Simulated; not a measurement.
# Random rock-salt alloy of NbC and TiC (64 atoms): cheaper and dearer calculations compared, part 2 of 3

Aim: see how far forces, energy and pressure of random rock-salt alloy of NbC and TiC (64 atoms) move when the settings change, and what each change costs. A setting counts as converged where the r.m.s. difference of forces stays under 1 % of the r.m.s. force.

Kohn-Sham DFT, PBE, PAW (set soft_2), plane waves.

The cell: 20 Nb, 32 C and 12 Ti. The host structure and its lattice constant were typed by rule, without a check against the phase diagram.

So far. Step 4 (Functional PBEsol): Forces differ from the reference by 12 meV/Å r.m.s., 3.2 % of their size; the pressure by -7.2 GPa. Step 5 (K-mesh 3×3×3): Forces differ from the reference by 144 meV/Å r.m.s., 39 % of their size, far over a tolerance of 1 %; the energy by -43 meV/atom and the pressure by -0.52 GPa. It took 4.7 min and 8 cycles; the reference's time can't be set against it, since the two runs asked for unlike analyses.

### Step 6. Cutoff 500 eV

A higher cutoff tests whether the basis of the reference is converged. It goes from 420 to 500 eV.

Contents of input.yaml:

```yaml
crystal:
  lattice:
    - [8.8336, 0.0, 0.0]
    - [0.0, 8.8336, 0.0]
    - [0.0, 0.0, 8.8336]
  atoms:
    [... the 64 atom lines of step 2 ...]
kpoints:
  mp_grid: { grid: [2, 2, 2] }
hamiltonian:
  xc: pbe
scf:
  occupations: { method: fermi_dirac, width: 0.025 }
output:
  forces: true
  stress: true
  populations: true
  dos:
    method: { smearing: { sigma: 0.1 } }
    de: 0.1
    projected: { site_lists: { C: [C], Nb: [Nb], Ti: [Ti] } }
  eigenvalues: true
basis:
  ecutwfc: "500 eV"
```

On the command line:

```
dft run input.yaml --threads 4 --pin off --max-ram 8192MiB --backend cpu --events-out ev --progress --plain --runs-dir out
```

Numbers of over 12 decimals in the logs are rounded to 6 here.

What it wrote:

```text
[...]
Crystal: 64 atoms, lattice volume = 689.308 Å³
Basis set: ecut = 500 eV, 17461 PW (Γ), exchange–correlation on 144×144×144 points (8 copies of the dense FFT grid, shifted against one another)
Bands: 330, of which v1, the nominal top of the filled ones, is band 266 counted from 1 (265 counted from 0)
Symmetry: 1 space group operations
[...]
k-points: 8
[...]
SCF iter   1: F=—  HF=-129112.295594 eV  |F-HF|=—  |Δ(HF+E_count)|=         —  Δρ=5.00e-3  dr2=7.79e-1  ethr=1.77e-3  ⟨swp⟩=5.0  Hψ=9386  notcnv=0  defer=125
[...]
SCF iter   7: F=—  HF=-129112.227086 eV  |F-HF|=—  |Δ(HF+E_count)|=   1.44e-8  Δρ=3.33e-6  dr2=1.58e-7  ethr=4.63e-10  ⟨swp⟩=2.0  Hψ=3379  notcnv=0  defer=377
SCF iter   8: F=-129112.227086 eV  HF=-129112.227086 eV  |F-HF|=5.68e-9  |Δ(HF+E_count)|=   5.68e-9  Δρ=7.95e-7  dr2=8.17e-9  ethr=1.88e-11  ⟨swp⟩=9.1  Hψ=9696  notcnv=0
SCF 1 converged in 8 iterations: F = -129112.227086 eV  dr2 = 8.17e-9
[...]
SCF converged after 8 iterations
Free energy (F): -129112.227086 eV
[...]
Internal energy: -129112.140461 eV  (E = F + TS)
E sigma→0 (E₀):  -129112.183774 eV
Entropy (-TS):   -0.086625 eV (-1.354 meV/atom)
Fermi energy:    17.520789 eV
[...]
Σ components = -129112.227086   (vs F -129112.227086, Δ=0.00e0)
--- Forces (eV/Å), atoms counted from 1 ---
  atom   1  Nb    -0.28013965     0.33497262    -0.28781176
  atom   2  C      0.27898888    -0.36227363    -0.44776250
  atom   3  Nb    -0.17084280    -0.12736221    -0.49201771
  atom   4  C      0.26622989     0.01915827    -0.43232919
[...]
atom  64  C     -0.16244704     0.57888294    -0.38997347
  max |Σ_I F_I| component: 4.73e-6 eV/Å
--- Stress (GPa, compression-positive) ---
        4.258297      -0.142677      -0.002821
       -0.142677       4.236486       0.043531
       -0.002821       0.043531       4.298703
  P = ⅓ Tr σ = 4.2645 GPa (42.645 kbar)
--- Band table (eV; the first three rows and the last of 8) ---
[...]
--- Löwdin populations: 64 sites ---
  site symbol       q [e]
     0     Nb     12.3384
     1      C      4.6879
     2     Nb     12.3509
[...]
63      C      4.7130
  spilling = 0.002850 (of n_electrons = 532.000000)
```

The job ended after 2 min (4 threads of Arm Neoverse V1, shared host; peak memory 6.1 GiB; 7.8 min of CPU time).

Forces differ from the reference by 0.20 meV/Å r.m.s., 0.054 % of their size, well within a tolerance of 1 %; the energy by -1.6 meV/atom and the pressure by -0.038 GPa.

### Step 7. Γ point alone

Dropping to Γ tests how far the cell itself samples the zone.

input.yaml, the sections that differ from step 6:

```yaml
kpoints:
  mp_grid: { grid: [1, 1, 1] }
output:
  forces: true
  stress: true
  populations: true
  dos:
    method: { smearing: { sigma: 0.15 } }
    de: 0.1
    projected: { site_lists: { C: [C], Nb: [Nb], Ti: [Ti] } }
  eigenvalues: true
# crystal, hamiltonian, scf: as in step 6
# basis: removed
```

What it wrote:

```text
[...]
Crystal: 64 atoms, lattice volume = 689.308 Å³
Basis set: ecut = 420 eV, 13397 PW (Γ), exchange–correlation on 120×120×120 points (8 copies of the dense FFT grid, shifted against one another)
Bands: 330, of which v1, the nominal top of the filled ones, is band 266 counted from 1 (265 counted from 0)
Symmetry: 1 space group operations
[...]
k-points: 1
[...]
SCF iter   1: F=—  HF=-129113.257682 eV  |F-HF|=—  |Δ(HF+E_count)|=         —  Δρ=1.29e-2  dr2=1.27e0  ethr=1.77e-3  ⟨swp⟩=5.0  Hψ=1160  notcnv=0  defer=23
[...]
SCF iter   7: F=-129113.050121 eV  HF=-129113.050121 eV  |F-HF|=4.63e-9  |Δ(HF+E_count)|=   3.24e-7  Δρ=2.57e-6  dr2=2.99e-8  ethr=1.88e-11  ⟨swp⟩=11.0  Hψ=1302  notcnv=0
SCF 1 converged in 7 iterations: F = -129113.050121 eV  dr2 = 2.99e-8
[...]
SCF converged after 7 iterations
Free energy (F): -129113.050121 eV
[...]
Internal energy: -129112.955168 eV  (E = F + TS)
E sigma→0 (E₀):  -129113.002645 eV
Entropy (-TS):   -0.094953 eV (-1.484 meV/atom)
Fermi energy:    17.780031 eV
[...]
--- Forces (eV/Å), atoms counted from 1 ---
  atom   1  Nb    -0.27374610    -0.30062584    -0.98637411
  atom   2  C      0.21152153    -0.34808185    -0.38983937
  atom   3  Nb    -0.52623805     0.32672060    -0.01003910
  atom   4  C      0.04475736     0.08251377    -0.55480262
  atom   5  Nb     1.25224844    -0.71498124    -0.06482205
  atom   6  C     -0.60971517    -0.21106901     0.40752172
  atom   7  Nb     1.13520036    -0.74081070     0.01334610
  atom   8  C     -0.24526509    -0.51208393     0.28297440
  atom   9  Nb     0.48778005     0.05094123     0.37845973
  atom  10  C      0.07653865    -0.29403592     0.69587396
  atom  11  Nb     0.07722551    -0.41042654    -0.72388136
  atom  12  C     -0.23265597    -0.21147729    -0.37965917
  atom  13  Ti     0.27657161     0.28384384    -0.11154452
  atom  14  C      0.60787683    -0.77106037     0.02355454
[...]
atom  63  Nb    -0.78166440    -1.40255448     0.62673965
  atom  64  C     -0.10873133     0.52799715    -0.35991574
  max |Σ_I F_I| component: 8.96e-6 eV/Å
--- Stress (GPa, compression-positive) ---
        2.656519      -0.114256       0.051027
       -0.114256       2.607158      -0.003571
        0.051027      -0.003571       2.511142
  P = ⅓ Tr σ = 2.5916 GPa (25.916 kbar)
--- Band table (eV) ---
[...]
--- Löwdin populations: 64 sites ---
  site symbol       q [e]
     0     Nb     12.3015
     1      C      4.7099
     2     Nb     12.2998
[...]
63      C      4.7262
  spilling = 0.002992 (of n_electrons = 532.000000)
```

Elapsed: 9.4 s, on 4 threads; peak memory 0.98 GiB; 35 s of CPU time.

Forces differ from the reference by 223 meV/Å r.m.s., 61 % of their size, far over a tolerance of 1 %; the energy by -15 meV/atom and the pressure by -1.7 GPa. The setting is coarser than the default on purpose.

### Step 8. Spin polarised

Spin is switched on, but no starting moments are typed.

input.yaml, the sections that differ from step 7:

```yaml
kpoints:
  mp_grid: { grid: [2, 2, 2] }
scf:
  occupations: { method: fermi_dirac, width: 0.025 }
  lower_state_search: "off"
output:
  forces: true
  stress: true
  populations: intrinsic
  dos:
    method: { smearing: { sigma: 0.15 } }
    de: 0.1
    projected: { site_lists: { C: [C], Nb: [Nb], Ti: [Ti] } }
  eigenvalues: true
magnetization:
  spin_polarized: true
# crystal, hamiltonian: as in step 7
```

What it wrote:

```text
band count auto-derived: 372 (N_el = 532.0; filled up to band 266; 330 by the electrons, moments and atoms)
[...]
Crystal: 64 atoms, lattice volume = 689.308 Å³
Basis set: ecut = 420 eV, 13397 PW (Γ), exchange–correlation on 120×120×120 points (8 copies of the dense FFT grid, shifted against one another)
Bands: 372, of which v1, the nominal top of the filled ones, is band 266 counted from 1 (265 counted from 0)
Symmetry: 1 space group operations
[...]
k-points: 8
[...]
SCF iter   1: F=—  HF=-129177.424123 eV  |F-HF|=—  |Δ(HF+E_count)|=         —  Δρ=8.00e-2 (↑8.00e-2 ↓8.00e-2)  dr2=2.91e2  dr2_m=0.00e0  M=0.000 μB ∫|m|=0.000 μB  β_m=0.30  ethr=3.10e-3  ⟨swp⟩=5.0  Hψ=10519  notcnv=0  defer=56
[...]
spin=Collinear: Kerker preconditioning applied to the charge; magnetization (m = ρ↑ − ρ↓) channel mixes plain (no charge-response kernel on spin).
SCF iter   2: F=—  HF=-129130.852471 eV  |F-HF|=—  |Δ(HF+E_count)|=    4.66e1  Δρ=4.34e-2 (↑4.34e-2 ↓4.34e-2)  dr2=9.78e1  dr2_m=0.00e0  M=0.000 μB ∫|m|=0.000 μB  β_m=0.47  ethr=3.10e-3  ⟨swp⟩=2.0  Hψ=4633  notcnv=0  defer=732
SCF iter   3: F=—  HF=-129112.342919 eV  |F-HF|=—  |Δ(HF+E_count)|=    1.85e1  Δρ=1.24e-2 (↑1.24e-2 ↓1.24e-2)  dr2=2.53e0  dr2_m=0.00e0  M=0.000 μB ∫|m|=0.000 μB  β_m=0.56  ethr=3.10e-3  ⟨swp⟩=3.4  Hψ=4585  notcnv=0  defer=734
[...]
SCF iter  17: F=—  HF=-129112.121738 eV  |F-HF|=—  |Δ(HF+E_count)|=   3.26e-8  Δρ=1.99e-6 (↑1.99e-6 ↓1.99e-6)  dr2=1.15e-7  dr2_m=0.00e0  M=0.000 μB ∫|m|=0.000 μB  β_m=0.66  ethr=2.03e-10  ⟨swp⟩=2.0  Hψ=4108  notcnv=0  defer=680
SCF iter  18: F=-129112.121738 eV  HF=-129112.121738 eV  |F-HF|=9.69e-9  |Δ(HF+E_count)|=   2.44e-9  Δρ=6.01e-7 (↑6.01e-7 ↓6.01e-7)  dr2=1.40e-8  dr2_m=0.00e0  M=0.000 μB ∫|m|=0.000 μB  ethr=1.88e-11  ⟨swp⟩=9.6  Hψ=13607  notcnv=0
SCF 1 converged in 18 iterations: F = -129112.121738 eV  dr2 = 1.40e-8
[...]
SCF converged after 18 iterations
Magnetization: 0.0000 μB (266.0000 up, 266.0000 down)
Absolute magnetization: 0.0000 μB (∫|ρ↑−ρ↓|)
[...]
Per-site moments (μB) at R_I (Å): [(0.0, 0.894335), (0.0, 0.905961), (0.0, 0.906647), (0.0, 0.889332), (0.0, 0.895593), (0.0, 0.894335), (0.0, 0.892552), (0.0, 0.899333), [...]
Free energy (F): -129112.121738 eV
[...]
Internal energy: -129112.035138 eV  (E = F + TS)
E sigma→0 (E₀):  -129112.078438 eV
Entropy (-TS):   -0.086600 eV (-1.353 meV/atom)
Fermi energy:    17.521183 eV
[...]
Σ components = -129112.121738   (vs F -129112.121738, Δ=0.00e0)
--- Forces (eV/Å), atoms counted from 1 ---
  atom   1  Nb    -0.28017712     0.33545012    -0.28783614
  atom   2  C      0.27915748    -0.36239723    -0.44785738
  atom   3  Nb    -0.17081748    -0.12729510    -0.49244649
  atom   4  C      0.26629501     0.01912984    -0.43264487
[...]
atom  64  C     -0.16244975     0.57905745    -0.39013634
  max |Σ_I F_I| component: 1.35e-5 eV/Å
--- Stress (GPa, compression-positive) ---
        4.296397      -0.142767      -0.002761
       -0.142767       4.274478       0.043614
       -0.002761       0.043614       4.336899
  P = ⅓ Tr σ = 4.3026 GPa (43.026 kbar)
--- Band table (eV; the first three rows and the last of 16) ---
[...]
--- intrinsic populations: 64 sites ---
  site symbol       q [e]    m [muB]
     0     Nb     12.3587     0.0000
     1      C      4.7139     0.0000
     2     Nb     12.3718     0.0000
[...]
63      C      4.7395     0.0000
  spilling = 0.000000 (of n_electrons = 532.000000)
```

Run time: 3.4 min. Hardware: 4 threads; peak memory 6 GiB; 13 min of CPU time.

The program notes that spin was on with no starting moments.

Keys that differ from the reference: magnetization.spin_polarized = true and scf.lower_state_search = "off".

Forces differ from the reference by 0.013 meV/Å r.m.s., 0.0035 % of their size. It took 3.4 min and 18 cycles; the reference's time can't be set against it, since the two runs asked for unlike analyses. The run ended on the unpolarised solution; from a start without moments that doesn't show that none is preferred.

Read from the output:

```
free energy                             : -129112.1217 eV
free energy per atom                    : -2017.3769 eV/atom
SCF cycles                              : 18
pressure                                : 4.303 GPa
r.m.s. force component                  : 0.3669 eV/Å
longest force                           : 1.386 eV/Å
Fermi energy                            : 17.52 eV
levels partly filled by over 2 per cent : 76
```

Length of the force by element:

```tsv
element	coordination	atoms	mean length of the force (eV/Å)	spread	least	most
C	all	32	0.631	0.235	0.141	1.08
Nb	all	20	0.586	0.282	0.171	1.39
Ti	all	12	0.472	0.130	0.240	0.689
```

Intrinsic-atomic-orbital charges by element:

```tsv
element	coordination	atoms	mean charge (e)	spread	least	most
C	all	32	-0.719	0.0373	-0.778	-0.635
Nb	all	20	0.643	0.008	0.622	0.655
Ti	all	12	0.845	0.0044	0.838	0.852
```

Charge against the make-up of the first shell:

```tsv
Nb neighbours of C	atoms	mean charge (e)
2	5	-0.774
3	9	-0.742
4	9	-0.712
5	7	-0.681
6	2	-0.638
```

States in the cell by windows of 1 eV, zero at the Fermi level; the larger projections on atomic orbitals stand beside the total:

```tsv
from (eV)	to (eV)	total up	total down	Nb d	C p	Ti d	C s
-18	-14	0.0	0.0	0.0	0.0	0.0	0.0
-14	-13	0.1	0.1	0.0	0.0	0.0	0.1
-13	-12	2.4	2.4	0.1	0.1	0.0	1.9
-12	-11	11.5	11.5	5.3	0.4	0.7	12.0
-11	-10	16.3	16.3	5.5	0.4	2.3	20.8
-10	-9	1.6	1.6	0.2	0.0	0.2	2.6
-9	-8	0.0	0.0	0.0	0.0	0.0	0.0
-8	-7	0.5	0.5	0.3	0.4	0.1	0.0
-7	-6	5.4	5.4	3.8	4.7	0.7	0.3
-6	-5	14.8	14.8	9.7	14.4	1.9	0.7
-5	-4	26.0	26.0	18.6	26.3	3.6	0.9
-4	-3	32.0	32.0	19.5	30.9	10.9	0.8
-3	-2	13.6	13.6	5.3	13.3	7.7	0.3
-2	-1	5.4	5.4	2.9	6.0	1.7	0.0
-1	0	7.7	7.7	6.7	5.0	3.3	0.1
0	1	13.3	13.3	10.8	6.3	8.4	0.5
1	2	23.8	23.8	18.4	7.8	19.9	0.6
2	3	28.7	28.7	22.9	6.9	25.4	1.0
```

The stored curve holds about 275 of the 532 electrons; the rest, give or take the few that broadening carries across the Fermi level, lie in deeper levels below its range.

The levels nearest the highest filled one (over half full), pooled over k-points and spins:

```tsv
level less the highest filled one (eV)	occupation
-0.0119	0.651
-0.0119	0.651
-2.0e-4	0.539
-2.0e-4	0.539
0	0.537
0	0.537
0.0185	0.356
0.0185	0.356
0.0299	0.259
0.0299	0.259
0.0338	0.23
0.0338	0.23
```

### Step 9. Functional BLYP

BLYP pairs Becke exchange with LYP correlation, a common choice for molecules and liquids; it tends to underbind solids.

This step: Kohn-Sham DFT, BLYP, PAW (set soft_2), plane waves.

input.yaml, the sections that differ from step 8:

```yaml
hamiltonian:
  xc: blyp
scf:
  occupations: { method: fermi_dirac, width: 0.025 }
output:
  forces: true
  stress: true
  populations: true
  dos:
    method: { smearing: { sigma: 0.1 } }
    de: 0.1
    projected: { site_lists: { C: [C], Nb: [Nb], Ti: [Ti] } }
  eigenvalues: true
# crystal, kpoints: as in step 8
# magnetization: removed
```

What it wrote:

```text
[...]
Crystal: 64 atoms, lattice volume = 689.308 Å³
Basis set: ecut = 420 eV, 13397 PW (Γ), exchange–correlation on 120×120×120 points (8 copies of the dense FFT grid, shifted against one another)
Bands: 330, of which v1, the nominal top of the filled ones, is band 266 counted from 1 (265 counted from 0)
Symmetry: 1 space group operations
[...]
k-points: 8
[...]
SCF iter   1: F=—  HF=-129467.360705 eV  |F-HF|=—  |Δ(HF+E_count)|=         —  Δρ=2.27e-2  dr2=4.06e0  ethr=1.77e-3  ⟨swp⟩=5.0  Hψ=9468  notcnv=0  defer=74
[...]
SCF iter   7: F=—  HF=-129466.340237 eV  |F-HF|=—  |Δ(HF+E_count)|=   9.52e-7  Δρ=4.44e-6  dr2=2.91e-7  ethr=8.26e-10  ⟨swp⟩=2.0  Hψ=3358  notcnv=0  defer=389
SCF iter   8: F=-129466.340237 eV  HF=-129466.340237 eV  |F-HF|=1.41e-8  |Δ(HF+E_count)|=   1.83e-8  Δρ=1.39e-6  dr2=2.73e-8  ethr=1.88e-11  ⟨swp⟩=10.1  Hψ=10692  notcnv=0
SCF 1 converged in 8 iterations: F = -129466.340237 eV  dr2 = 2.73e-8
[...]
SCF converged after 8 iterations
Free energy (F): -129466.340237 eV
[...]
Internal energy: -129466.255342 eV  (E = F + TS)
E sigma→0 (E₀):  -129466.297789 eV
Entropy (-TS):   -0.084895 eV (-1.326 meV/atom)
Fermi energy:    17.993948 eV
[...]
Σ components = -129466.340237   (vs F -129466.340237, Δ=0.00e0)
--- Forces (eV/Å), atoms counted from 1 ---
  atom   1  Nb    -0.28284645     0.26796929    -0.35007691
  atom   2  C      0.30658583    -0.37589498    -0.48635129
  atom   3  Nb    -0.23432654    -0.08790794    -0.45700270
  atom   4  C      0.29281268     0.02108613    -0.43193142
[...]
atom  64  C     -0.16212066     0.61024817    -0.39206725
  max |Σ_I F_I| component: 7.93e-5 eV/Å
--- Stress (GPa, compression-positive) ---
       14.031310      -0.130497      -0.011010
       -0.130497      13.988264       0.042994
       -0.011010       0.042994      14.058214
  P = ⅓ Tr σ = 14.0259 GPa (140.259 kbar)
--- Band table (eV; the first three rows and the last of 8) ---
[...]
--- Löwdin populations: 64 sites ---
  site symbol       q [e]
     0     Nb     12.3096
     1      C      4.7160
     2     Nb     12.3229
[...]
63      C      4.7396
  spilling = 0.002384 (of n_electrons = 532.000000)
```

The job ended after 94 s (4 threads; peak memory 5 GiB).

Forces differ from the reference by 34 meV/Å r.m.s., 9.3 % of their size; the pressure by +9.7 GPa.

### Step 10. Own harder PAW set (820 eV)

The potentials are swapped, which tests an error that a higher cutoff doesn't remove. Both sets freeze the same number of core electrons. Besides, the cutoff goes from 420 to 820 eV.

This step: Kohn-Sham DFT, PBE, PAW (dft set), plane waves.

Edit input.yaml of step 9 so:

```diff
@@ -10,3 +10,4 @@
 hamiltonian:
-  xc: blyp
+  xc: pbe
+  pseudopotentials: { kind: paw, source: dft }
 scf:
```

What it wrote:

```text
Ti: projections on atomic orbitals take those of the free atom [Ne] 3s2 3p6 3d2 4s2, of charge +0.00 (hamiltonian.pseudopotentials.projection_atoms); the dataset's partial waves leave at most 3.9e-6 of an orbital's norm unspanned inside its sphere
[...]
Crystal: 64 atoms, lattice volume = 689.308 Å³
Basis set: ecut = 820 eV, 36785 PW (Γ), exchange–correlation on 180×180×180 points (8 copies of the dense FFT grid, shifted against one another)
Bands: 330, of which v1, the nominal top of the filled ones, is band 266 counted from 1 (265 counted from 0)
Symmetry: 1 space group operations
[...]
k-points: 8
[...]
SCF iter   1: F=—  HF=-129392.749524 eV  |F-HF|=—  |Δ(HF+E_count)|=         —  Δρ=1.96e-1  dr2=3.70e2  ethr=3.10e-3  ⟨swp⟩=6.0  Hψ=8939  notcnv=0  defer=245
[...]
SCF iter   9: F=—  HF=-129302.258257 eV  |F-HF|=—  |Δ(HF+E_count)|=   5.74e-4  Δρ=6.13e-6  dr2=2.99e-7  ethr=1.04e-9  ⟨swp⟩=2.0  Hψ=3474  notcnv=0  defer=387
SCF iter  10: F=-129302.258257 eV  HF=-129302.258257 eV  |F-HF|=8.96e-9  |Δ(HF+E_count)|=   2.63e-8  Δρ=1.29e-6  dr2=1.46e-8  ethr=1.88e-11  ⟨swp⟩=15.6  Hψ=14158  notcnv=0
SCF 1 converged in 10 iterations: F = -129302.258257 eV  dr2 = 1.46e-8
[...]
SCF converged after 10 iterations
Free energy (F): -129302.258257 eV
[...]
Internal energy: -129302.171739 eV  (E = F + TS)
E sigma→0 (E₀):  -129302.214998 eV
Entropy (-TS):   -0.086518 eV (-1.352 meV/atom)
Fermi energy:    17.562729 eV
[...]
Σ components = -129302.258257   (vs F -129302.258257, Δ=0.00e0)
--- Forces (eV/Å), atoms counted from 1 ---
  atom   1  Nb    -0.28006726     0.33527683    -0.28800001
  atom   2  C      0.27901213    -0.36242138    -0.44755549
  atom   3  Nb    -0.17116070    -0.12729851    -0.49238636
  atom   4  C      0.26609630     0.01908203    -0.43257922
[...]
atom  64  C     -0.16260956     0.57906646    -0.39045514
  max |Σ_I F_I| component: 4.38e-6 eV/Å
--- Stress (GPa, compression-positive) ---
        4.279913      -0.142603      -0.002725
       -0.142603       4.258161       0.043538
       -0.002725       0.043538       4.320754
  P = ⅓ Tr σ = 4.2863 GPa (42.863 kbar)
--- Band table (eV; the first three rows and the last of 8) ---
[...]
--- Löwdin populations: 64 sites ---
  site symbol       q [e]
     0     Nb     12.3437
     1      C      4.6844
     2     Nb     12.3558
[...]
63      C      4.7118
  spilling = 0.002816 (of n_electrons = 532.000000)
```

Wall time 5.7 min (4 threads); peak memory 6.1 GiB.

The program notes that it cut back its work space to fit the memory limit.

Keys that differ from the reference: hamiltonian.pseudopotentials.kind = "paw" and hamiltonian.pseudopotentials.source = "dft".

Forces differ from the reference by 0.30 meV/Å r.m.s., 0.083 % of their size. It took 5.7 min and 10 cycles; the reference's time can't be set against it, since the two runs asked for unlike analyses.

### Step 11. All settings compared

Each row is set against the plane-wave reference (Kohn-Sham DFT, PBE, PAW (set soft_2), plane waves; r.m.s. force component 0.367 eV/Å). Energies are set beside the reference only for runs with its functional, potentials and electron count. The program adds a Pulay correction for the finite basis to its stress, so pressure follows the cutoff otherwise than in a code without one. Times are for 4 threads of Arm Neoverse V1, shared host. The reference's time includes grids, which some other runs skip.

```tsv
run	Δ force, r.m.s. (meV/Å)	share of r.m.s. force (%)	Δ energy (meV/atom)	Δ pressure (GPa)	cycles	time	host memory (GiB)
reference	-	-	-	-	8	99 s	5.0
functional revPBE	4.58	1.25	-	2.98	8	95 s	5.0
functional PBEsol	11.7	3.18	-	-7.21	8	90 s	5.0
k-mesh 3×3×3	144	39.1	-42.7	-0.521	8	4.7 min	5.3
cutoff 500 eV	0.199	0.0543	-1.65	-0.0381	8	2 min	6.1
Γ point alone	223	60.7	-14.5	-1.71	7	9.4 s	0.98
spin polarised §	0.013	0.0035	0	0	18	3.4 min	6.0
functional BLYP	33.9	9.25	-	9.72	8	94 s	5.0
own harder PAW set (820 eV)	0.304	0.0827	-	-0.0163	10	5.7 min	6.1
```

§ No starting moments were typed, so this run doesn't test for magnetism.

(Part 2 of 3 ends here.)

[Logs are printed without paths, hosts, clocks, repeated set-up lines and the standing remarks that a program may print on its own settings, such as how far it seeks lower states.]

[Hosts, paths, dates, database ids (printed as entryN), source tags and the programs' standing remarks are cut or masked in the printed files.]
